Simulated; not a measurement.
**1T-MnS2 monolayer in a perpendicular field**

Aim: how the 1T-MnS2 monolayer screens a field along its normal, and what the field does to its bands. A positive field points along +c.

Calculated with an electronic-structure code; plane-wave DFT, PBE-D3(BJ), built-in PAW.

### 1. Starting point

The cell holds 3 atoms: 2 S and 1 Mn. Cell: a = 3.326 Å, b = 3.326 Å, c = 36.208 Å, α = 90.0°, β = 90.0°, γ = 120.0°. Vacuum lies along c.

### 2. Relaxing the slab

The starting cell is a guess, so the in-plane lattice and the atoms are relaxed first, with the slab cut off from its images along the normal.

input.yaml

```yaml
crystal:
  lattice:
    - [3.325853, 0.0, 0.0]
    - [-1.6629265, 2.8802731873, 0.0]
    - [0.0, 0.0, 36.2076361785]
  atoms:
    - { symbol: S, position: [0.6666666667, 0.3333333333, 0.4639905217] }
    - { symbol: Mn, position: [0.0, 0.0, 0.5], spin: 4.0 }
    - { symbol: S, position: [0.3333333333, 0.6666666667, 0.5360094783] }
  periodic: [true, true, false]
magnetization:
  spin_polarized: true
kpoints:
  mp_grid: { grid: [12, 12, 1] }
hamiltonian:
  xc: pbe
  dispersion: d3bj
scf:
  occupations: { method: fermi_dirac, width: 0.05 }
  convergence: { dr2_threshold: 1.0e-09 }
relax:
  f_tol: 0.004
  max_steps: 90
  cell: {}
output:
  write_potential: true
  write_density: true
  volumetric_format: npy
```

Launch:

```console
$ dft run input.yaml --threads 2 --pin off --max-ram 3072MiB --backend cpu --events-out ev --progress --plain --runs-dir out
```

Numbers of over 12 decimals in the logs are rounded to 6 here.

The program printed:

```text
Warning: relax.cell: scf.convergence.dr2_threshold = 1e-9 eV is looser than the 1.88735640431e-10 eV advised for a relaxation that steers and ends on the stress (1e-10 eV for each atom of the cell: 3, times the square of relax.cell.stress_2d_tol = 0.05 N/m over 12.6 Å (the atoms' height at the walk's start and 5 Å past either face), 3.966e-2 GPa, over a crystal's default 0.05). What an SCF threshold leaves in a stress goes as its square root, and in the free energy as the threshold itself, and one threshold admits the most on a small cell: [figures from the program's tests cut] Set scf.convergence.dr2_threshold to 1.88735640431e-10 eV or tighter. [rest of the remark cut]
Engine: dft, x86_64-unknown-linux-gnu
Pseudopotentials: kind: paw
Pseudopotential: S, paw, valence charge 6, recommended cutoff 420 eV (normal), S.paw
Pseudopotential: Mn, paw, valence charge 15, recommended cutoff 420 eV (normal), Mn.paw
Functional definition: PBE
  parameter kappa = 0.804
  parameter beta = 0.066725
  exchange = pbe_x(kappa = kappa, mu = beta*pi^2/3)
  correlation = pbe_c(beta = beta)
Crystal: 3 atoms, lattice volume = 346.846 Å³
Basis set: ecut = 420 eV, 6901 PW (Γ), exchange–correlation on 48×48×486 points (8 copies of the dense FFT grid, shifted against one another)
Bands: 20, of which v1, the nominal top of the filled ones, is band 14 counted from 1 (13 counted from 0)
Symmetry: 12 space group operations
Space group: P-3m1 (ITA 164), of the structure as read, at distance tolerance 7.0e-5 Å
Magnetic group: BNS 164.85 (UNI 1315), of the structure as read, at distance tolerance 7.0e-5 Å
k-points: 19 of 144
Non-local potential: S, projectors of the file, l = 0: 2, l = 1: 2, l = 2: 2
Non-local potential: Mn, projectors of the file, l = 0: 3, l = 1: 2, l = 2: 3, l = 3: 1
PAW form: soft (Blöchl's): semilocal exchange-correlation on the pseudo side does not see the compensation charge
PAW one-centre angular grid: S, 110 points (default); XC on 64 Gauss nodes
PAW one-centre angular grid: Mn, 590 points (default); XC on 64 Gauss nodes
Initial density: superposition of atomic densities (neutral atoms: chi_scale 0, normalization atom)
Starting moments: Σ|m| = 4 μB on 1 of 3 sites
Initial wavefunctions: pseudopotential atomic-orbital guess
Functional: x = pbe(κ = 0.804, μ = 0.219515), c = pbe(β = 0.066725)
SCF iter   1: F=—  HF=-5705.541804 eV  |F-HF|=—  |Δ(HF+E_count)|=         —  Δρ=2.23e-2 (↑2.23e-2 ↓1.05e-2)  dr2=2.16e0  dr2_m=4.48e-1  M=3.000 μB ∫|m|=3.655 μB  β_m=0.30  ethr=3.10e-3  ⟨swp⟩=17.0  Hψ=7463  notcnv=0
Mixer restart at iter 1: flushing history
preconditioner: auto → Resta (q_TF=auto, 1.783 Å⁻¹)  ε∞=1.8  [insulator: Δε(μ)=0.848 eV  Ē_g=9.843 eV  σ=0.050 eV  W_gap=1.00  n_scr=20 (ndim 8)  ℏωp=8.7 eV  f_vac=0.812  D(μ)=0.00/eV (n_scr^D=0)  ε∞_Penn≈1.8  vacuum switching on, ρ_ref=7.0e-3 e/Å³]
spin=Collinear: Resta preconditioning applied to the charge; magnetization (m = ρ↑ − ρ↓) channel mixes plain (no charge-response kernel on spin).
SCF iter   2: F=—  HF=-5704.699650 eV  |F-HF|=—  |Δ(HF+E_count)|=   8.42e-1  Δρ=9.49e-3 (↑6.90e-3 ↓9.49e-3)  dr2=4.45e-1  dr2_m=1.33e-1  M=3.000 μB ∫|m|=3.685 μB  β_m=0.32  ethr=3.10e-3  ⟨swp⟩=4.2  Hψ=2056  notcnv=0  defer=55
SCF iter   3: F=—  HF=-5704.942408 eV  |F-HF|=—  |Δ(HF+E_count)|=   2.43e-1  Δρ=6.55e-3 (↑6.49e-3 ↓6.55e-3)  dr2=9.44e-2  dr2_m=1.07e-1  M=2.999 μB ∫|m|=3.581 μB  β_m=0.55  ethr=1.65e-3  ⟨swp⟩=3.9  Hψ=1590  notcnv=0  defer=54
SCF iter   4: F=—  HF=-5705.237208 eV  |F-HF|=—  |Δ(HF+E_count)|=         —  Δρ=7.28e-3 (↑5.79e-3 ↓7.28e-3)  dr2=1.03e-1  dr2_m=1.29e-1  M=2.963 μB ∫|m|=3.223 μB  β_m=0.55  ethr=3.50e-4  ⟨swp⟩=3.9  Hψ=1880  notcnv=0  defer=41
SCF iter   5: F=—  HF=-5705.300384 eV  |F-HF|=—  |Δ(HF+E_count)|=   6.32e-2  Δρ=3.29e-3 (↑3.29e-3 ↓2.85e-3)  dr2=1.77e-2  dr2_m=2.85e-2  M=2.958 μB ∫|m|=3.164 μB  β_m=0.70  ethr=3.50e-4  ⟨swp⟩=3.9  Hψ=1617  notcnv=0  defer=44
SCF iter   6: F=—  HF=-5705.305783 eV  |F-HF|=—  |Δ(HF+E_count)|=   5.40e-3  Δρ=1.47e-3 (↑1.47e-3 ↓3.50e-4)  dr2=4.03e-3  dr2_m=2.53e-3  M=2.952 μB ∫|m|=3.132 μB  β_m=0.75  ethr=6.57e-5  ⟨swp⟩=3.9  Hψ=1842  notcnv=0  defer=40
SCF iter   7: F=—  HF=-5705.305267 eV  |F-HF|=—  |Δ(HF+E_count)|=   5.16e-4  Δρ=4.65e-4 (↑4.65e-4 ↓4.48e-5)  dr2=6.25e-4  dr2_m=1.90e-4  M=2.950 μB ∫|m|=3.125 μB  β_m=0.80  ethr=1.49e-5  ⟨swp⟩=2.8  Hψ=1261  notcnv=0  defer=40
SCF iter   8: F=—  HF=-5705.305232 eV  |F-HF|=—  |Δ(HF+E_count)|=   3.54e-5  Δρ=2.96e-5 (↑2.96e-5 ↓1.86e-5)  dr2=8.27e-6  dr2_m=5.44e-7  M=2.949 μB ∫|m|=3.123 μB  β_m=0.82  ethr=2.32e-6  ⟨swp⟩=2.9  Hψ=1489  notcnv=0  defer=38
SCF iter   9: F=—  HF=-5705.305235 eV  |F-HF|=—  |Δ(HF+E_count)|=   2.70e-6  Δρ=1.34e-5 (↑1.07e-5 ↓1.34e-5)  dr2=9.36e-7  dr2_m=2.97e-7  M=2.949 μB ∫|m|=3.123 μB  β_m=0.91  ethr=3.06e-8  ⟨swp⟩=3.5  Hψ=1652  notcnv=0  defer=36
SCF iter  10: F=—  HF=-5705.305236 eV  |F-HF|=—  |Δ(HF+E_count)|=   1.11e-6  Δρ=6.70e-6 (↑4.95e-6 ↓6.70e-6)  dr2=4.38e-7  dr2_m=4.57e-9  M=2.949 μB ∫|m|=3.123 μB  β_m=0.88  ethr=3.47e-9  ⟨swp⟩=2.9  Hψ=1422  notcnv=0  defer=36
SCF iter  11: F=—  HF=-5705.305236 eV  |F-HF|=—  |Δ(HF+E_count)|=   2.91e-8  Δρ=7.97e-7 (↑5.20e-7 ↓7.97e-7)  dr2=2.04e-9  dr2_m=1.96e-10  M=2.949 μB ∫|m|=3.123 μB  β_m=0.94  ethr=1.62e-9  ⟨swp⟩=3.0  Hψ=1354  notcnv=0  defer=36
SCF iter  12: F=—  HF=-5705.305236 eV  |F-HF|=—  |Δ(HF+E_count)|=  4.81e-10  Δρ=1.43e-7 (↑1.43e-7 ↓8.85e-8)  dr2=2.61e-10  dr2_m=8.71e-12  M=2.949 μB ∫|m|=3.123 μB  β_m=0.90  ethr=7.56e-12  ⟨swp⟩=3.4  Hψ=1713  notcnv=0  defer=36
SCF iter  13: F=-5705.305236 eV  HF=-5705.305236 eV  |F-HF|=8.82e-11  |Δ(HF+E_count)|=  1.05e-10  Δρ=8.36e-8 (↑6.72e-8 ↓8.36e-8)  dr2=8.85e-11  dr2_m=5.44e-13  M=2.949 μB ∫|m|=3.123 μB  ethr=1.00e-12  ⟨swp⟩=7.4  Hψ=4868  notcnv=0
SCF 1 converged in 13 iterations: F = -5705.305236 eV  dr2 = 8.85e-11
  greatest PAW one-centre occupation: 1.000 electrons in one spin orbital (limit 2), on the Mn atom at site 1 (counted from 0), in its partial waves of l = 1
relax step   1: F+E_penalty+E_count = -5705.30523576 eV  Δ(F+E_penalty+E_count) = +0.000e0 eV  max|allowed force component| = 1.919e-1 eV/Å  Δτ_max = 0.0000 Å  P = -0.169 N/m  Ω = 346.846 Å³  fix = [c, alpha, beta]  reactions: c -0.000 N/m  (13 SCF iters, accepted)
Crystal: 3 atoms, lattice volume = 342.768 Å³
Basis set: ecut = 420 eV, 6805 PW (Γ), exchange–correlation on 48×48×486 points (8 copies of the dense FFT grid, shifted against one another)
Initial density: handed on by an earlier stage of this run
[...]
relax step   5: F+E_penalty+E_count = -5705.31386260 eV  Δ(F+E_penalty+E_count) = -7.827e-5 eV  max|allowed force component| = 9.362e-4 eV/Å  Δτ_max = 0.0013 Å  P = -0.003 N/m  Ω = 338.154 Å³  energy of the carried Pulay correction = +1.850e-4 eV  fix = [c, alpha, beta]  reactions: c -0.000 N/m  (8 SCF iters, accepted)
Initial wavefunctions: pseudopotential atomic-orbital guess (no wavefunctions were taken with the density)
iter 1 solved again at ethr=1.07e-6 eV; its pass at ethr=3.10e-3 eV (dr2=2.89e-4 eV) is discarded
SCF iter   1: F=—  HF=-5705.313652 eV  |F-HF|=—  |Δ(HF+E_count)|=         —  Δρ=7.91e-6 (↑4.60e-6 ↓7.91e-6)  dr2=2.30e-7  dr2_m=4.31e-8  M=2.878 μB ∫|m|=3.046 μB  β_m=0.65  ethr=1.07e-6  ⟨swp⟩=4.5  Hψ=10058  notcnv=0
eigensolver tolerance schedule: the retry pair's looser diagonalisation over-reported the residual by 1251.47 of it (diagonalisation noise at 0.76 of the residual, at the tolerance the schedule requests for it); recorded, not acted on — ethr = c·dr2/N_el stays at c = 1.0e-1
preconditioner: auto → LDOS  [metal: Δε(μ)=0.097 eV  Ē_g=9.127 eV  σ=0.050 eV  W_gap=0.44  n_scr=18 (ndim 8)  ℏωp=8.8 eV  f_vac=0.816  D(μ)=0.89/eV (n_scr^D=6)]
spin=Collinear: LDOS preconditioning applied to the charge; magnetization (m = ρ↑ − ρ↓) channel mixes plain (no charge-response kernel on spin).
SCF iter   2: F=—  HF=-5705.313686 eV  |F-HF|=—  |Δ(HF+E_count)|=   3.43e-5  Δρ=3.83e-6 (↑3.83e-6 ↓2.77e-6)  dr2=6.88e-8  dr2_m=1.51e-8  M=2.878 μB ∫|m|=3.046 μB  β_m=0.63  ethr=8.53e-10  ⟨swp⟩=4.5  Hψ=2111  notcnv=0
SCF iter   3: F=—  HF=-5705.313686 eV  |F-HF|=—  |Δ(HF+E_count)|=   2.25e-8  Δρ=9.77e-7 (↑7.90e-7 ↓9.77e-7)  dr2=1.56e-9  dr2_m=1.85e-9  M=2.877 μB ∫|m|=3.046 μB  β_m=0.70  ethr=2.55e-10  ⟨swp⟩=1.7  Hψ=947  notcnv=0
SCF iter   4: F=—  HF=-5705.313686 eV  |F-HF|=—  |Δ(HF+E_count)|=   5.78e-8  Δρ=6.71e-7 (↑6.71e-7 ↓3.20e-7)  dr2=9.20e-10  dr2_m=6.87e-10  M=2.877 μB ∫|m|=3.046 μB  β_m=0.76  ethr=5.76e-12  ⟨swp⟩=3.3  Hψ=1617  notcnv=0
iter 5 met the thresholds in force, and the SCF goes on: an eigenvalue changes by 1.48 meV, over its tolerance of 0.05 meV (output.eigenvalues, Limitations)
SCF iter   5: F=-5705.313686 eV  HF=-5705.313686 eV  |F-HF|=4.09e-11  |Δ(HF+E_count)|=   1.08e-8  Δρ=1.59e-7 (↑8.24e-8 ↓1.59e-7)  dr2=1.37e-10  dr2_m=3.55e-11  M=2.877 μB ∫|m|=3.046 μB  β_m=0.69  ethr=3.41e-12  ⟨swp⟩=13.2  Hψ=6039  notcnv=0
iter 6 met the thresholds in force, and the SCF goes on: an eigenvalue changes by 2.98 meV, over its tolerance of 0.05 meV (output.eigenvalues, Limitations)
SCF iter   6: F=-5705.313686 eV  HF=-5705.313686 eV  |F-HF|=5.89e-10  |Δ(HF+E_count)|=  5.01e-10  Δρ=6.70e-8 (↑1.96e-8 ↓6.70e-8)  dr2=1.81e-11  dr2_m=2.76e-12  M=2.877 μB ∫|m|=3.046 μB  β_m=1.00  ethr=1.00e-12  ⟨swp⟩=7.7  Hψ=4518  notcnv=0
Mixer restart at iter 6: flushing history
iter 7 met the thresholds in force, and the SCF goes on: an eigenvalue changes by 0.11 meV, over its tolerance of 0.06 meV (output.eigenvalues, Limitations)
SCF iter   7: F=-5705.313686 eV  HF=-5705.313686 eV  |F-HF|=2.49e-10  |Δ(HF+E_count)|=  7.02e-10  Δρ=1.21e-7 (↑5.81e-8 ↓1.21e-7)  dr2=2.30e-10  dr2_m=4.06e-12  M=2.877 μB ∫|m|=3.046 μB  β_m=1.00  ethr=1.00e-12  ⟨swp⟩=7.7  Hψ=4328  notcnv=0  κ⁻¹=1.0e0(r=1)
SCF iter   8: F=-5705.313686 eV  HF=-5705.313686 eV  |F-HF|=7.28e-12  |Δ(HF+E_count)|=  4.55e-11  Δρ=1.97e-8 (↑1.37e-8 ↓1.97e-8)  dr2=9.29e-13  dr2_m=7.75e-13  M=2.877 μB ∫|m|=3.046 μB  ethr=1.00e-12  ⟨swp⟩=6.3  Hψ=3757  notcnv=0
SCF 6 converged in 8 iterations: F = -5705.313686 eV  dr2 = 9.29e-13
relax step   6: F+E_penalty+E_count = -5705.31368616 eV  Δ(F+E_penalty+E_count) = +1.764e-4 eV  max|allowed force component| = 9.617e-4 eV/Å  Δτ_max = 0.0000 Å  P = -0.003 N/m  Ω = 338.154 Å³  fix = [c, alpha, beta]  reactions: c -0.000 N/m  stress off target by 2.90e-3 N/m on what of the cell is left free  SCF on the basis re-selected at this cell (its energy is not comparable with the rows above)  (8 SCF iters)
basis re-selected at this cell: Δ(F+E_penalty+E_count) = +1.764e-4 eV, ΔP = -0.000 N/m vs the last step (what re-selecting the basis moved, of the pressure what is left beyond the Pulay correction that the steps carried, after the strain that the cell walked since its last selection, with what the two solves' SCF thresholds leave and, on support functions, any second-order correction that the steps lacked; it is no m [...]
WARN: The output density's exchange-correlation potential varies sharply where the density is thin. Do not read a vacuum level from v_tot or v_xc, or from such a field of the output density. On a cell that repeats whose density bears no net charge and no dipole along the vacuum's axis use v_es (v_loc + v_h of the components); under efield.dipole_correction with no amplitude use v_es + v_field, which holds any externa [...]
SCF converged after 8 iterations
an eigenvalue changed by more than its tolerance at an iteration that met the thresholds in force, so the SCF went on 3 times, its first undamped step at iteration 6: the last check found none over its tolerance
Magnetization: 2.8775 μB (14.9387 up, 12.0613 down)
Absolute magnetization: 3.0457 μB (∫|ρ↑−ρ↓|, with the PAW one-centre terms)
Spin contamination: 0.0878 ħ² per cell (⟨S²⟩ above its minimum at these occupations)
Per-site moments (μB) at R_I (Å): [(-0.00966333, 0.957796), (2.657484, 0.957796), (-0.00966333, 0.957796)]
Free energy (F): -5705.313686 eV
Harris-Foulkes:  -5705.313686 eV  (|F-HF|=7.28e-12)
Internal energy: -5705.306005 eV  (E = F + TS)
E sigma→0 (E₀):  -5705.309845 eV
Entropy (-TS):   -0.007681 eV (-2.560 meV/atom)
Fermi energy:    -5.684432 eV
--- Per-component energies (eV) ---
  E_band       = -701.996214
  E_kinetic    = 515.879449
  E_local      = -58206.056074  (includes V_loc(G=0)·N_el)
  E_nonlocal   = 298.155979
  E_hartree    = 28657.856127
  E_xc         = -307.516707
  E_vxc        = -319.846084  (∫ρ·V_xc dr)
  E_paw        = -2499.383401  (= ΣΔE_a)
  E_vpaw       = -305.841661  (= ΣTr[D̂ρ^β])
  E_aug_tail   = -0.000006  (compensation charges beyond the density's cutoff)
  E_ewald      = 25836.409491
  E_disp       = -0.650863  (pairwise vdW)
  E_smearing   = -0.007681  (= −TS)
  E_closure    = 0.000000  (closes the sum)
  Σ components = -5705.313686   (vs F -5705.313686, Δ=0.00e0)
--- Forces (eV/Å), atoms counted from 1 ---
  atom   1  S     -0.00000000     0.00000000    -0.00096174
  atom   2  Mn     0.00000000     0.00000000     0.00000000
  atom   3  S      0.00000000    -0.00000000     0.00096174
  max |Σ_I F_I| component: 1.16e-18 eV/Å
--- 2D stress c σ (N/m, compression-positive) ---
       -0.002905       0.000000      -0.000000
       -0.000000      -0.002905      -0.000000
       -0.000000      -0.000000      -0.000000
  P = ½ c Tr σ = -0.0029 N/m
--- Band table (eV; the first three rows and the last of 38) ---
  k-point 0 ↑: bands = [... 10 lower, -8.3214, -7.4161, -7.1638, -5.5598, -5.5598, -3.4674, -3.4674, -0.6220, ... 2 higher]
  k-point 1 ↑: bands = [... 10 lower, -8.3845, -7.4943, -7.0084, -5.8376, -5.6012, -3.8684, -3.5505, -0.4755, ... 2 higher]
  k-point 2 ↑: bands = [... 10 lower, -8.5229, -7.7120, -6.7496, -6.3283, -5.7730, -4.5754, -3.7048, -0.0862, ... 2 higher]
  k-point 18 ↓: bands = [... 10 lower, -8.2566, -8.2566, -4.8882, -4.4211, -4.4211, -3.4894, -3.4894, 1.5371, ... 2 higher]
  the weakly bound empty levels are not read free of the cell's end (no_gap_told)
--- Relaxed structure (5 steps of the walk, 5 accepted, 1 SCFs on fresh bases) ---
  F+E_penalty+E_count = -5705.31368616 eV   max|allowed force component| = 9.617e-4 eV/Å   (the final SCF, on the basis selected at the relaxed cell)
  cell:  # Å, volume = 338.1542 Å³
    - [3.283916, 0, 0]
    - [-1.641958, 2.843955, 0]
    - [0, 0, 36.2076361785]
  atoms:
    - { symbol: S, position: [0.666667, 0.333333, 0.462980] }
    - { symbol: Mn, position: [0, 0, 0.5] }
    - { symbol: S, position: [0.333333, 0.666667, 0.537020] }
```

Run time: 3.2 min. Hardware: 2 threads of Intel Xeon at 2.50GHz (Skylake/Cascade Lake), shared host; peak memory 0.73 GiB.

Relaxation path:

```csv
step,energy less that of the first step (eV),largest force component (eV/Å),volume (Å³)
1,0.0000,0.1919,346.85
2,-0.0070,0.0028,342.77
3,-0.0082,0.0385,340.11
4,-0.0085,0.0257,338.55
5,-0.0086,0.0009,338.15
6*,-0.0085,0.0010,338.15
```

Relaxation steps marked * repeat the geometry before them on a plane-wave basis chosen anew for their cell, so energy and pressure can jump there.

The run keeps the 12 symmetry operations that it works with, so distortions that break them were not tested.

```csv
cell as run,before,after,change
a (Å),3.326,3.284,-1.3 %
b (Å),3.326,3.284,-1.3 %
```

The atoms that moved most (Å, along periodic axes as changes of fractional coordinates times the final cell, across vacuum about the mean position):

```csv
atom,dx,dy,dz,length
S1,0.000,0.000,-0.037,0.037
S3,0.000,0.000,0.037,0.037
```

Final coordinates:

```xyz
3
Lattice="3.2839 0.0000 0.0000 -1.6420 2.8440 0.0000 0.0000 0.0000 36.2076" Properties=species:S:1:pos:R:3
S     1.6420    0.9480   16.7634
Mn    0.0000    0.0000   18.1038
S     0.0000    1.8960   19.4442
```

Numbers from this step:

```
energy at zero smearing : -5705.3098 eV
total moment            : 2.877 μB
site moments            : -0.009663, 2.657, -0.009663 μB
```

Site moment by atom:

```csv
atom,site moment (μB)
S1,-0.01
Mn2,2.66
S3,-0.01
```

The lattice constant a goes from 3.326 to 3.284 Å.

[end of part 1 of 2]

[Logs are printed without paths, hosts, clocks, repeated set-up lines and the standing remarks that a program may print on its own settings, such as how far it seeks lower states.]

[Hosts, paths, dates, database ids (printed as entryN), source tags and the programs' standing remarks are cut or masked in the printed files.]

[Maps of the electrostatic potential energy from the program leave out the sawtooth potential of an applied field or a dipole correction, so their vacuum need not be flat; planar profiles and work functions include it.]
